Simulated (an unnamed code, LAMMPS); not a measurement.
# Glassy 29Li2O-71TiO2 (mol %) (114 atoms): a short ab initio trajectory, part 3 of 3

Wanted: a short trajectory of glassy 29Li2O-71TiO2 (mol %) (114 atoms) with its pair distributions.

unnamed code; Kohn-Sham DFT, r2SCAN, PAW (set soft_2), plane waves.

The cell: 22 Li, 27 Ti and 65 O. The quench rate of 30 K/ps is orders of magnitude faster than experiment. The network of bonds at the start is that of the classical potential that made the cell. Only the Γ point is sampled, in a cell whose shortest periodic width is 11 Å.

So far, density (g/cm³): step 4 (local order late in the run) 3.25.

### Step 5. Single point at the last frame (continued)

The levels nearest the highest filled one (over half full), pooled over k-points and spins:

| level less the highest filled one (eV) | occupation |
| --- | --- |
| -0.408 | 2 |
| -0.323 | 2 |
| -0.294 | 2 |
| -0.239 | 2 |
| -0.185 | 2 |
| 0 | 2 |
| 2.54 | 0 |
| 2.68 | 0 |
| 2.70 | 0 |
| 2.78 | 0 |
| 2.88 | 0 |
| 2.93 | 0 |

Electrostatic potential energy in the ac plane at fractional y = 0.054, with atoms of Li and Ti and O within 0.2 Å of it. With pseudopotentials it is smooth inside the atoms' cores, unlike the true potential.

Values in eV, 13 rows by 16 columns, each cell a mean:
```
 11  10  -3 -26 -17   7  11  10  11   0  -4   7 -11  -5   9  11
  5   0  -5  -6  -1   9  12  12  11   8   8  10   6   7  -2  -7
-11 -21 -21   9  11  11  12   8 -14  -2   8  10   4   3 -25 -31
 -1   6   5  10  11  10   7  -1 -24  -6  11  12  12   8  -9 -16
  9   4  -5   6  10   4 -20 -25  -4  10  12  12  12  11   7   5
  8   9   7   9  10   3 -22 -28  -6   9  11  11  11   6  -5  -2
  2  10  10   9  11  10   5   3   8   9   8   9   9  -6 -30 -26
  4  10   8   8  10  10   9  10  11   8  -2   5   9   2 -15 -14
-19  10  10  10   9   0 -13  -3   2  -4   6   8   8   5   5 -25
  3  10  10  10   8 -13 -31 -19 -19 -27   7  10   4  -7   5   2
  8   9  11  11  11   3  -7   0   8   7  10   9   9   7   9   9
 10  11  12  11  11  10   9   9  10  10   9   9   9  10  10  10
 12  11   7  -2   2   9  10   9  10  -2  -7   7  -8  -3   9  11
```
Columns run along a (10.8 Å; values clipped at the 3rd and 97th percentile), rows up along c (10.8 Å). Atoms in or near the plane, at fractional coordinates: Li at (0.79, 0.99), Ti at (0.44, 0.60), Ti at (0.95, 0.79), O at (0.57, 0.27), O at (0.99, 0.33), O at (0.53, 0.75), O at (0.12, 0.81).

Valence density in the ac plane at fractional y = 0.054, with atoms of Li and Ti and O within 0.2 Å of it. It is the smooth field of the valence electrons, not physical close to the nuclei.

Ten steps, logarithmic in the rise over the least value, from '0' (0.0 e/Å³) to '9' (9.3 e/Å³), each cell a mean:
```
000125776321000135775348841110
001225776321000023443223421211
123444553210000011222234322232
446875321000001232211345534677
657986310000024675321345546999
645764200000136897421123325899
322332100000135887410001113566
211221000112455553200000012444
211232001225898521100000013454
211110012236999632100000012343
222210001224787533210000014553
222110000112333333210001147986
311100000122221222210011248997
321000000123321111121111236775
642000000122221111122011112456
863100111124432345421000112478
853112221257875688641000122468
432134432269986689742000342235
111234432247864567531000121112
001123321123432233210000000000
001111110123321111100000000000
001221100123331111221100000000
001221111122221123553211200000
001112443211110135775337740000
```
Columns run along a (10.8 Å), rows up along c (10.8 Å). Atoms in or near the plane, at fractional coordinates: Li at (0.79, 0.99), Ti at (0.44, 0.60), Ti at (0.95, 0.79), O at (0.57, 0.27), O at (0.99, 0.33), O at (0.53, 0.75), O at (0.12, 0.81).

Mean Löwdin charges: Li +0.73, O -0.77, Ti +1.40 e (they miss 0.46 % of the electrons, so they add up to more than the cell's charge). The largest share in the top eV of filled states is O p (94 % of the projected weight), and in the lowest eV of empty states Ti d (88 % of the projected weight).

The surroundings of Ti39, which has 4 bonded neighbours where the commonest count for Ti is 5, nearest first, numbered as they follow in the input and with coordinates relative to it.

| atom | x | y | z | distance (Å) | bonds | Löwdin charge (e) | Fx | Fy | Fz (eV/Å) |
| --- | --- | --- | --- | --- | --- | --- | --- | --- | --- |
| Ti39 | 0.00 | 0.00 | 0.00 | 0.00 | 4 | 1.34 | -0.14 | 1.34 | 0.13 |
| O112 | 1.02 | 1.03 | -1.01 | 1.76 | 3 | -0.75 | -0.19 | 1.94 | -1.76 |
| O99 | -0.30 | 0.54 | 1.67 | 1.78 | 3 | -0.70 | 0.80 | 1.00 | -0.24 |
| O80 | 0.42 | -1.71 | -0.32 | 1.79 | 4 | -0.82 | 0.08 | -1.41 | -0.26 |
| O69 | -1.72 | 0.00 | -0.61 | 1.82 | 4 | -0.79 | -1.09 | -0.36 | -0.35 |
| Li10 | -1.50 | -1.90 | -0.84 | 2.56 | 4 | 0.74 | -0.49 | -0.24 | 0.10 |
| O113 | 2.77 | -0.12 | 0.50 | 2.82 | 2 | -0.58 | -0.04 | -0.67 | 0.60 |
| Ti42 | 2.46 | -1.77 | -0.28 | 3.05 | 5 | 1.39 | 1.06 | -0.77 | -0.07 |
| O107 | -0.17 | -1.75 | 2.73 | 3.25 | 3 | -0.76 | 0.79 | -0.88 | 0.67 |
| Ti49 | -1.24 | -0.07 | 3.14 | 3.37 | 5 | 1.38 | -0.27 | -0.88 | 1.40 |
| Ti35 | 0.41 | 1.97 | -2.71 | 3.38 | 6 | 1.41 | -1.42 | -1.85 | 0.15 |
| Li7 | 2.26 | 2.43 | -0.69 | 3.39 | 5 | 0.72 | 0.03 | -0.03 | 0.23 |
| Li5 | -0.92 | 2.62 | 1.96 | 3.40 | 6 | 0.71 | 0.09 | -0.10 | -0.38 |

The column of bonds counts only the pairs O-Ti within 2.64 Å, O-Li within 2.58 Å; other neighbours, such as metal atoms beside each other in a compound, aren't counted, and periodic images can show an atom twice.

### Step 6. Results

```yaml
mean_temperature_second_half: 378.7 K
temperature_swing_second_half: 13.16 K
slope_of_the_conserved_energy_against_time_by_least_squares: -0.1539 meV/atom/ps
free_energy_per_atom: -958.3308 eV/atom
pressure: -1.701 GPa
r_m_s_force_component: 0.6889 eV/Å
spacing_of_highest_filled_and_lowest_empty_level: 2.543 eV
wall_time_of_the_2_dft_runs: 15 min
```

What this shows: Over the second half of 82 fs the temperature averages 379 K, falling from about 398 to 365 K (means over the first and last quarter of that half). The conserved energy stays within 0.046 meV/atom, peak to peak. The mean temperature of 379 K lies well off the 300 K of the input, so the thermostat hasn't yet brought the run to equilibrium. The count of bonds goes from 233 in the first frame to 239 in the last, by one set of cutoffs: 5 pairs passed out of them and 11 came within. The run spans 0.08 ps, too short for its means to be equilibrium values. With the cutoffs above, 45 % of Li atoms have 4, 45 % of O atoms have 4 and 63 % of Ti atoms have 5 bonded neighbours. The highest filled and lowest empty levels differ by 2.54 eV (at Γ alone); a semilocal functional tends to put such gaps too low. In a disordered cell it changes from sample to sample, and tail or defect levels can set it.

**Limits.** The network of bonds at the start is that of the classical potential that made the cell; in DFT 5 of its 233 bonded pairs passed out of the cutoffs and 11 came within them. The stress is far from hydrostatic: its diagonal is -1.9, 0.1, -3.4 GPa, compression counted positive. The pressure of -1.7 GPa is that of one thermal frame at a volume set beforehand, without the kinetic term.

Wall times in the study that this comes from, which may hold more runs than are used here (Li22Ti27O65, 114 atoms), on shared hosts:

| program | run | level | k-mesh | cutoff | hardware | wall time |
| --- | --- | --- | --- | --- | --- | --- |
| unnamed code | dynamics of 82 steps | r2SCAN | 1×1×1 | 500 eV | 4 threads of AMD EPYC 9R45 (Zen 5) | 15 min |
| unnamed code | SCF and DOS | r2SCAN | 1×1×1 | 500 eV | 4 threads of AMD EPYC 9R45 (Zen 5) | 28 s |

[Logs are printed without paths, hosts, clocks, repeated set-up lines and the standing remarks that a program may print on its own settings, such as how far it seeks lower states.]

[Hosts, paths, dates, database ids (printed as entryN), source tags and the programs' standing remarks are cut or masked in the printed files.]
